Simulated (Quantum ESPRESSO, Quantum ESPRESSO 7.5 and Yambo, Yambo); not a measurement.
# BaF2 (1T monolayer): G0W0 with Yambo, start to end

Wanted: ground state, empty states, screening and self-energy for BaF2 (1T monolayer).

Main program and level: Quantum ESPRESSO 7.5 and Yambo 5.3.0; PBE and many-body steps on it, plane waves.

### Step 1. Starting point

The cell holds 3 atoms: 1 Ba and 2 F. Cell: a = 4.217 Å, b = 4.217 Å, c = 15.000 Å, α = 90.0°, β = 90.0°, γ = 120.0°. Vacuum lies along c.

The structure was relaxed with PBE. The runs that relaxed it are not among those shown.

### Step 2. Ground state

This step: Quantum ESPRESSO 7.5; DFT, PBE with spin-orbit coupling, plane waves, norm-conserving pseudopotentials.

The ground-state density comes first.

pw.in

```
&control
  calculation = 'scf'
  prefix = 'x'
  outdir = 'o'
  pseudo_dir = 'pseudo'
/
&system
  ibrav = 0
  nat = 3
  ntyp = 2
  ecutwfc = 72.0
  nbnd = 34
  force_symmorphic = .true.
  noncolin = .true.
  lspinorb = .true.
/
&electrons
  conv_thr = 1e-10
  electron_maxstep = 80
  mixing_beta = 0.5
/
ATOMIC_SPECIES
  Ba 137.33 Ba.upf
  F 18.998 F.upf
CELL_PARAMETERS angstrom
  4.2167468358 0.0000000000 0.0000000000
  -2.1083734179 3.6518098811 0.0000000000
  0.0000000000 0.0000000000 15.0000000000
ATOMIC_POSITIONS crystal
  Ba 0.0000000000 0.0000000000 0.5000000000
  F 0.3333333333 0.6666666667 0.5651331561
  F 0.6666666667 0.3333333333 0.4348668439
K_POINTS automatic
  9 9 1 0 0 0
```

Command:

```sh
$ OMP_NUM_THREADS=1 mpirun -n 4 pw.x -nk 4 -in pw.in > pw.out
```

What it wrote:

```text
Program PWSCF v.7.5 starts

     This program is part of the open-source Quantum ESPRESSO suite
     for quantum simulation of materials; please cite
         "P. Giannozzi et al., J. Phys.:Condens. Matter 21 395502 (2009);
         "P. Giannozzi et al., J. Phys.:Condens. Matter 29 465901 (2017);
         "P. Giannozzi et al., J. Chem. Phys. 152 154105 (2020);
     in publications or presentations arising from this work. More details at
     Message from routine setup:
     using ibrav=0 with symmetry is DISCOURAGED, use correct ibrav instead

     G-vector sticks info

     bravais-lattice index     =            0
     lattice parameter (alat)  =       7.9685  a.u.
     unit-cell volume          =    1558.7395 (a.u.)^3
     number of atoms/cell      =            3
     number of atomic types    =            2
     number of electrons       =        24.00
     number of Kohn-Sham states=           34
     kinetic-energy cutoff     =      72.0000  Ry
     charge density cutoff     =     288.0000  Ry
     scf convergence threshold =      1.0E-10
     mixing beta               =       0.5000
     number of iterations used =            8  plain     mixing
     Exchange-correlation= PBE
                           (   1   4   3   4   0   0   0)
     Non magnetic calculation with spin-orbit

     celldm(1)=   7.968497  celldm(2)=   0.000000  celldm(3)=   0.000000
     celldm(4)=   0.000000  celldm(5)=   0.000000  celldm(6)=   0.000000

     crystal axes: (cart. coord. in units of alat)
               a(1) = (   1.000000   0.000000   0.000000 )
               a(2) = (  -0.500000   0.866025   0.000000 )
               a(3) = (   0.000000   0.000000   3.557245 )

     reciprocal axes: (cart. coord. in units 2 pi/alat)
               b(1) = (  1.000000  0.577350 -0.000000 )
               b(2) = (  0.000000  1.154701  0.000000 )
               b(3) = (  0.000000 -0.000000  0.281116 )
     Pseudo is Norm-conserving + core correction, Zval = 10.0
     Generated using ONCVPSP code by D. R. Hamann
     Using radial grid of 1958 points, 10 beta functions with:
     Pseudo is Norm-conserving + core correction, Zval =  7.0
     Generated using ONCVPSP code by D. R. Hamann
     Using radial grid of  832 points,  8 beta functions with:
     Ba               10.00   137.33000     Ba( 1.00)
     F                 7.00    18.99800     F ( 1.00)

     12 Sym. Ops., with inversion, found

   Cartesian axes

     site n.     atom                  positions (alat units)
         1        Ba     tau(   1) = (   0.0000000   0.0000000   1.7786223  )
         2        F      tau(   2) = (  -0.0000000   0.5773503   2.0103169  )
         3        F      tau(   3) = (   0.5000000   0.2886751   1.5469277  )

     number of k points=    12
                       cart. coord. in units 2pi/alat
        k(    1) = (   0.0000000   0.0000000   0.0000000), wk =   0.0123457
        k(    2) = (   0.0000000   0.1283001   0.0000000), wk =   0.0740741
        k(    3) = (   0.0000000   0.2566001   0.0000000), wk =   0.0740741
        k(    4) = (   0.0000000   0.3849002   0.0000000), wk =   0.0740741
        k(    5) = (   0.0000000   0.5132002   0.0000000), wk =   0.0740741
        k(    6) = (   0.1111111   0.1924501   0.0000000), wk =   0.0740741
        k(    7) = (   0.1111111   0.3207501   0.0000000), wk =   0.1481481
        k(    8) = (   0.1111111   0.4490502   0.0000000), wk =   0.1481481
        k(    9) = (   0.1111111   0.5773503   0.0000000), wk =   0.0740741
        k(   10) = (   0.2222222   0.3849002   0.0000000), wk =   0.0740741
        k(   11) = (   0.2222222   0.5132002   0.0000000), wk =   0.1481481
        k(   12) = (   0.3333333   0.5773503   0.0000000), wk =   0.0246914

     Dense  grid:   128685 G-vectors     FFT dimensions: (  45,  45, 160)

     Initial potential from superposition of free atoms

     starting charge      23.9834, renormalised to      24.0000
     Starting wfcs are   26 randomized atomic wfcs +    8 random wfcs

     per-process dynamical memory:   203.1 Mb

     Self-consistent Calculation

     iteration #  1     ecut=    72.00 Ry     beta= 0.50

     total energy              =    -155.13873578 Ry
     estimated scf accuracy    <       0.54493631 Ry

     iteration #  2     ecut=    72.00 Ry     beta= 0.50

     total energy              =    -155.27984259 Ry
     estimated scf accuracy    <       0.11660472 Ry

     iteration #  3     ecut=    72.00 Ry     beta= 0.50

     total energy              =    -155.29760544 Ry
     estimated scf accuracy    <       0.00859622 Ry

     iteration #  4     ecut=    72.00 Ry     beta= 0.50

     total energy              =    -155.29828195 Ry
     estimated scf accuracy    <       0.00017253 Ry

     iteration #  5     ecut=    72.00 Ry     beta= 0.50

     total energy              =    -155.29831840 Ry
     estimated scf accuracy    <       0.00001644 Ry

     iteration #  6     ecut=    72.00 Ry     beta= 0.50

     total energy              =    -155.29831960 Ry
     estimated scf accuracy    <       0.00000177 Ry

     iteration #  7     ecut=    72.00 Ry     beta= 0.50

     total energy              =    -155.29831979 Ry
     estimated scf accuracy    <       0.00000005 Ry

     iteration #  8     ecut=    72.00 Ry     beta= 0.50

     total energy              =    -155.29831980 Ry
     estimated scf accuracy    <          2.2E-09 Ry

     iteration #  9     ecut=    72.00 Ry     beta= 0.50

     total energy              =    -155.29831980 Ry
     estimated scf accuracy    <          2.2E-10 Ry

     iteration # 10     ecut=    72.00 Ry     beta= 0.50

     End of self-consistent calculation

          k = 0.0000 0.0000 0.0000 ( 16145 PWs)   bands (ev):

   -28.1955 -28.1955 -23.6617 -23.6617 -23.5124 -23.5124 -14.5376 -14.5376
   -12.5559 -12.5559 -12.4487 -12.4487  -6.0535  -6.0535  -6.0259  -6.0259
    -5.5786  -5.5786  -5.0619  -5.0619  -4.9087  -4.9087  -4.7918  -4.7918
     1.3887   1.3887   2.4170   2.4170   3.0396   3.0396   4.0988   4.0988
     4.1203   4.1203

          k = 0.0000 0.1283 0.0000 ( 16127 PWs)   bands (ev):

   -28.1747 -28.1747 -23.6636 -23.6636 -23.5466 -23.5466 -14.5513 -14.5513
   -12.5816 -12.5816 -12.4710 -12.4710  -5.9759  -5.9759  -5.9330  -5.9330
    -5.5797  -5.5797  -5.0598  -5.0598  -4.9310  -4.9310  -4.8147  -4.8147
     1.5571   1.5571   2.5053   2.5053   3.1862   3.1862   3.8923   3.8923
     4.1912   4.1912

          k = 0.0000 0.2566 0.0000 ( 16059 PWs)   bands (ev):

   -28.1209 -28.1209 -23.6782 -23.6782 -23.6246 -23.6246 -14.5865 -14.5865
   -12.6582 -12.6582 -12.5091 -12.5091  -5.8111  -5.8111  -5.7022  -5.7022
    -5.5896  -5.5896  -5.0662  -5.0662  -4.9476  -4.9476  -4.8417  -4.8417
     1.9870   1.9870   2.7101   2.7101   3.5909   3.5909   3.6510   3.6510
     4.3968   4.3969

          k = 0.0000 0.3849 0.0000 ( 16068 PWs)   bands (ev):

     [... further k-points ...]

     highest occupied, lowest unoccupied level (ev):    -4.7918    1.3887

!    total energy              =    -155.29831980 Ry
     estimated scf accuracy    <          7.8E-11 Ry

     The total energy is the sum of the following terms:
     one-electron contribution =    -450.23367179 Ry
     hartree contribution      =     232.03471699 Ry
     xc contribution           =     -35.67569922 Ry
     ewald contribution        =      98.57633422 Ry

     convergence has been achieved in  10 iterations

     XML data file, charge density, pseudopotentials, collected wavefunctions

=------------------------------------------------------------------------------=
   JOB DONE.
=------------------------------------------------------------------------------=
```

Elapsed: 58 s, on 4 MPI ranks of Arm Neoverse V2, shared host; peak memory 1.4 GiB; 3.8 min of CPU time.

Numbers from this step:

- total energy: -2112.9413 eV
- gap: 6.181 eV
- k of the valence top: 0, 0, 0
- k of the conduction bottom: 0, 0, 0
- least direct gap: 6.181 eV

The gap is direct, at Γ.

### Step 3. Bands along the symmetry lines

Levels along a band path, at the cheap level, show where the edges lie and whether the meshes to come will hold them.

pw.in

```
&control
  calculation = 'bands'
  prefix = 'x'
  outdir = 'o'
  pseudo_dir = 'pseudo'
/
&system
  ibrav = 0
  nat = 3
  ntyp = 2
  ecutwfc = 72.0
  nbnd = 36
  force_symmorphic = .true.
  noncolin = .true.
  lspinorb = .true.
/
&electrons
  conv_thr = 1e-9
  electron_maxstep = 80
  diago_full_acc = .true.
  diago_thr_init = 5e-6
/
ATOMIC_SPECIES
  Ba 137.33 Ba.upf
  F 18.998 F.upf
CELL_PARAMETERS angstrom
  4.2167468358 0.0000000000 0.0000000000
  -2.1083734179 3.6518098811 0.0000000000
  0.0000000000 0.0000000000 15.0000000000
ATOMIC_POSITIONS crystal
  Ba 0.0000000000 0.0000000000 0.5000000000
  F 0.3333333333 0.6666666667 0.5651331561
  F 0.6666666667 0.3333333333 0.4348668439
K_POINTS crystal
  25
  0.00000000 0.00000000 0.00000000 1
  0.06250000 0.00000000 0.00000000 1
  0.12500000 0.00000000 0.00000000 1
  0.18750000 0.00000000 0.00000000 1
  0.25000000 0.00000000 0.00000000 1
  0.31250000 0.00000000 0.00000000 1
  0.37500000 0.00000000 0.00000000 1
  0.43750000 0.00000000 0.00000000 1
  0.50000000 0.00000000 0.00000000 1
  0.47916667 0.04166667 0.00000000 1
  0.45833333 0.08333333 0.00000000 1
  0.43750000 0.12500000 0.00000000 1
  0.41666666 0.16666666 0.00000000 1
  0.39583333 0.20833333 0.00000000 1
  0.37500000 0.25000000 0.00000000 1
  0.35416666 0.29166666 0.00000000 1
  0.33333333 0.33333333 0.00000000 1
  0.29166666 0.29166666 0.00000000 1
  0.25000000 0.25000000 0.00000000 1
  0.20833333 0.20833333 0.00000000 1
  0.16666666 0.16666666 0.00000000 1
  0.12500000 0.12500000 0.00000000 1
  0.08333333 0.08333333 0.00000000 1
  0.04166667 0.04166667 0.00000000 1
  0.00000000 0.00000000 0.00000000 1
```

What it wrote:

```text
[banner, memory and clock lines left out]
Program PWSCF v.7.5 starts

     Atomic positions and unit cell read from directory:
     o/x.save/

     Message from routine setup:
     using ibrav=0 with symmetry is DISCOURAGED, use correct ibrav instead

     G-vector sticks info

     bravais-lattice index     =            0
     lattice parameter (alat)  =       7.9685  a.u.
     unit-cell volume          =    1558.7395 (a.u.)^3
     number of atoms/cell      =            3
     number of atomic types    =            2
     number of electrons       =        24.00
     number of Kohn-Sham states=           36
     kinetic-energy cutoff     =      72.0000  Ry
     charge density cutoff     =     288.0000  Ry
     Exchange-correlation= PBE
                           (   1   4   3   4   0   0   0)
     Non magnetic calculation with spin-orbit

     celldm(1)=   7.968497  celldm(2)=   0.000000  celldm(3)=   0.000000
     celldm(4)=   0.000000  celldm(5)=   0.000000  celldm(6)=   0.000000

     crystal axes: (cart. coord. in units of alat)
               a(1) = (   1.000000   0.000000   0.000000 )
               a(2) = (  -0.500000   0.866025   0.000000 )
               a(3) = (   0.000000   0.000000   3.557245 )

     reciprocal axes: (cart. coord. in units 2 pi/alat)
               b(1) = (  1.000000  0.577350 -0.000000 )
               b(2) = (  0.000000  1.154701  0.000000 )
               b(3) = (  0.000000 -0.000000  0.281116 )
     Pseudo is Norm-conserving + core correction, Zval = 10.0
     Generated using ONCVPSP code by D. R. Hamann
     Using radial grid of 1958 points, 10 beta functions with:
     Pseudo is Norm-conserving + core correction, Zval =  7.0
     Generated using ONCVPSP code by D. R. Hamann
     Using radial grid of  832 points,  8 beta functions with:
     Ba               10.00   137.33000     Ba( 1.00)
     F                 7.00    18.99800     F ( 1.00)

     12 Sym. Ops., with inversion, found

   Cartesian axes

     site n.     atom                  positions (alat units)
         1        Ba     tau(   1) = (   0.0000000   0.0000000   1.7786223  )
         2        F      tau(   2) = (  -0.0000000   0.5773503   2.0103169  )
         3        F      tau(   3) = (   0.5000000   0.2886751   1.5469277  )

     number of k points=    25
                       cart. coord. in units 2pi/alat
        k(    1) = (   0.0000000   0.0000000   0.0000000), wk =   0.0400000
        k(    2) = (   0.0625000   0.0360844   0.0000000), wk =   0.0400000
        k(    3) = (   0.1250000   0.0721688   0.0000000), wk =   0.0400000
[...]
[... 13 further rows ...]
        k(   24) = (   0.0416667   0.0721688   0.0000000), wk =   0.0400000
        k(   25) = (   0.0000000   0.0000000   0.0000000), wk =   0.0400000

     Dense  grid:   128685 G-vectors     FFT dimensions: (  45,  45, 160)

     The potential is recalculated from file :
     o/x.save/charge-density

     Starting wfcs are   26 randomized atomic wfcs +   10 random wfcs

     Band Structure Calculation

     End of band structure calculation

          k = 0.0000 0.0000 0.0000 ( 16145 PWs)   bands (ev):

   -28.1955 -28.1955 -23.6616 -23.6616 -23.5123 -23.5123 -14.5376 -14.5376
   -12.5559 -12.5559 -12.4487 -12.4487  -6.0534  -6.0534  -6.0259  -6.0259
    -5.5785  -5.5785  -5.0618  -5.0618  -4.9086  -4.9086  -4.7918  -4.7918
[...]
4.1202   4.1203   4.2436   4.2436

          k = 0.0625 0.0361 0.0000 ( 16109 PWs)   bands (ev):

[...]
4.1360   4.1360   4.2621   4.2621

          k = 0.1250 0.0722 0.0000 ( 16095 PWs)   bands (ev):

[...]
4.2120   4.2120   4.3307   4.3307

[...]
k = 0.0417 0.0722 0.0000 ( 16103 PWs)   bands (ev):

[...]
4.1421   4.1421   4.2710   4.2710

          k = 0.0000 0.0000 0.0000 ( 16145 PWs)   bands (ev):

[...]
-5.5785  -5.5785  -5.0618  -5.0618  -4.9086  -4.9086  -4.7918  -4.7918
     1.3888   1.3888   2.4170   2.4170   3.0396   3.0396   4.0987   4.0987
     4.1202   4.1203   4.2436   4.2437

     XML data file, pseudopotentials, collected wavefunctions
```

Wall time 49 s (4 MPI ranks); peak memory 0.89 GiB; 3.3 min of CPU time.

This step gave:

* gap: 6.181 eV
* k of the valence top: 0, 0, 0
* k of the conduction bottom: 0, 0, 0
* least direct gap: 6.181 eV

The gap is 6.181 eV, as in the run before at this level.

The electronic bands at the labelled points (eV, zero at the top of the highest filled band):

```
  point  band 21  band 22  band 23  band 24  band 25  band 26  band 27  band 28
      Γ    -0.12    -0.12     0.00     0.00     6.18     6.18     7.21     7.21
halfway    -0.15    -0.15    -0.05    -0.05     6.91     6.91     7.55     7.55
      M    -0.15    -0.15    -0.03    -0.03     7.49     7.49     7.90     7.90
halfway    -0.17    -0.17    -0.09    -0.09     7.65     7.65     7.94     7.94
      K    -0.27    -0.27    -0.12    -0.12     7.94     7.94     8.15     8.15
halfway    -0.17    -0.17    -0.04    -0.04     7.09     7.09     7.62     7.62
      Γ    -0.12    -0.12     0.00     0.00     6.18     6.18     7.21     7.21
```

### Step 4. Empty states on the mesh, 6×6×1 mesh, 388 bands

The sums over transitions need many empty states on a uniform mesh; this step solves for them.

pw.in

```
&control
  calculation = 'nscf'
  prefix = 'x'
  outdir = 'o'
  pseudo_dir = 'pseudo'
/
&system
  ibrav = 0
  nat = 3
  ntyp = 2
  ecutwfc = 72.0
  nbnd = 388
  force_symmorphic = .true.
  noncolin = .true.
  lspinorb = .true.
/
&electrons
  conv_thr = 1e-9
  electron_maxstep = 80
  diago_full_acc = .true.
  diago_thr_init = 5e-6
/
ATOMIC_SPECIES
  Ba 137.33 Ba.upf
  F 18.998 F.upf
CELL_PARAMETERS angstrom
  4.2167468358 0.0000000000 0.0000000000
  -2.1083734179 3.6518098811 0.0000000000
  0.0000000000 0.0000000000 15.0000000000
ATOMIC_POSITIONS crystal
  Ba 0.0000000000 0.0000000000 0.5000000000
  F 0.3333333333 0.6666666667 0.5651331561
  F 0.6666666667 0.3333333333 0.4348668439
K_POINTS automatic
  6 6 1 0 0 0
```

What it wrote:

```text
[banner, memory and clock lines left out]
Program PWSCF v.7.5 starts

     Atomic positions and unit cell read from directory:
     o/x.save/

     Message from routine setup:
     using ibrav=0 with symmetry is DISCOURAGED, use correct ibrav instead

     G-vector sticks info

     bravais-lattice index     =            0
     lattice parameter (alat)  =       7.9685  a.u.
     unit-cell volume          =    1558.7395 (a.u.)^3
     number of atoms/cell      =            3
     number of atomic types    =            2
     number of electrons       =        24.00
     number of Kohn-Sham states=          388
     kinetic-energy cutoff     =      72.0000  Ry
     charge density cutoff     =     288.0000  Ry
     Exchange-correlation= PBE
                           (   1   4   3   4   0   0   0)
     Non magnetic calculation with spin-orbit

     celldm(1)=   7.968497  celldm(2)=   0.000000  celldm(3)=   0.000000
     celldm(4)=   0.000000  celldm(5)=   0.000000  celldm(6)=   0.000000

     crystal axes: (cart. coord. in units of alat)
               a(1) = (   1.000000   0.000000   0.000000 )
               a(2) = (  -0.500000   0.866025   0.000000 )
               a(3) = (   0.000000   0.000000   3.557245 )

     reciprocal axes: (cart. coord. in units 2 pi/alat)
               b(1) = (  1.000000  0.577350 -0.000000 )
               b(2) = (  0.000000  1.154701  0.000000 )
               b(3) = (  0.000000 -0.000000  0.281116 )
     Pseudo is Norm-conserving + core correction, Zval = 10.0
     Generated using ONCVPSP code by D. R. Hamann
     Using radial grid of 1958 points, 10 beta functions with:
     Pseudo is Norm-conserving + core correction, Zval =  7.0
     Generated using ONCVPSP code by D. R. Hamann
     Using radial grid of  832 points,  8 beta functions with:
     Ba               10.00   137.33000     Ba( 1.00)
     F                 7.00    18.99800     F ( 1.00)

     12 Sym. Ops., with inversion, found

   Cartesian axes

     site n.     atom                  positions (alat units)
         1        Ba     tau(   1) = (   0.0000000   0.0000000   1.7786223  )
         2        F      tau(   2) = (  -0.0000000   0.5773503   2.0103169  )
         3        F      tau(   3) = (   0.5000000   0.2886751   1.5469277  )

     number of k points=     7
                       cart. coord. in units 2pi/alat
        k(    1) = (   0.0000000   0.0000000   0.0000000), wk =   0.0277778
        k(    2) = (   0.0000000   0.1924501   0.0000000), wk =   0.1666667
        k(    3) = (   0.0000000   0.3849002   0.0000000), wk =   0.1666667
        k(    4) = (   0.0000000  -0.5773503   0.0000000), wk =   0.0833333
        k(    5) = (   0.1666667   0.2886751   0.0000000), wk =   0.1666667
        k(    6) = (   0.1666667   0.4811252   0.0000000), wk =   0.3333333
        k(    7) = (   0.3333333   0.5773503   0.0000000), wk =   0.0555556

     Dense  grid:   128685 G-vectors     FFT dimensions: (  45,  45, 160)

     The potential is recalculated from file :
     o/x.save/charge-density

     Starting wfcs are   26 randomized atomic wfcs +  362 random wfcs

     Band Structure Calculation

     End of band structure calculation

          k = 0.0000 0.0000 0.0000 ( 16145 PWs)   bands (ev):

   -28.1955 -28.1955 -23.6617 -23.6617 -23.5123 -23.5123 -14.5376 -14.5376
   -12.5559 -12.5559 -12.4487 -12.4487  -6.0534  -6.0534  -6.0259  -6.0259
    -5.5785  -5.5785  -5.0618  -5.0618  -4.9086  -4.9086  -4.7918  -4.7918
[...]
[... 37 further rows ...]
[...]
48.1664  48.1664  48.1815  48.1815

          k = 0.0000 0.1925 0.0000 ( 16057 PWs)   bands (ev):

[...]
[... 37 further rows ...]
[...]
47.7354  47.7354  48.3367  48.3367

          k = 0.0000 0.3849 0.0000 ( 16068 PWs)   bands (ev):

[...]
12.8392  12.8392  13.3754  13.3754  13.6947  13.6947  13.9054  13.9054
     [... 37 further rows ...]
    47.8271  47.8271  48.0640  48.0640  48.1487  48.1487  48.2029  48.2029
    48.7424  48.7424  48.7960  48.7960

          k = 0.0000-0.5774 0.0000 ( 16072 PWs)   bands (ev):

     [... further k-points ...]

     highest occupied, lowest unoccupied level (ev):    -4.7918    1.3888

     XML data file, pseudopotentials, collected wavefunctions
```

The job ended after 5.8 min (4 MPI ranks; peak memory 4.4 GiB).

Numbers from this step:

- gap: 6.181 eV
- k of the valence top: 0, 0, 0
- k of the conduction bottom: 0, 0, 0
- least direct gap: 6.181 eV
- k points computed: 7
- lowest point of the top converged band, above the valence top: 52.9733 eV

On this mesh the gap is 6.181 eV.

(Continued in part 2 of 2.)

[Paths, hosts, dates, memory and timing lines, banners, echoed tables and standing remarks are left out of the program output.]

[Logs are printed without paths, hosts, clocks, repeated set-up lines and the standing remarks that a program may print on its own settings, such as how far it seeks lower states.]

[Runs of the session that timed out or met a known fault of the program may be left out.]

[Hosts, paths, dates, database ids (printed as entryN), source tags and the programs' standing remarks are cut or masked in the printed files.]
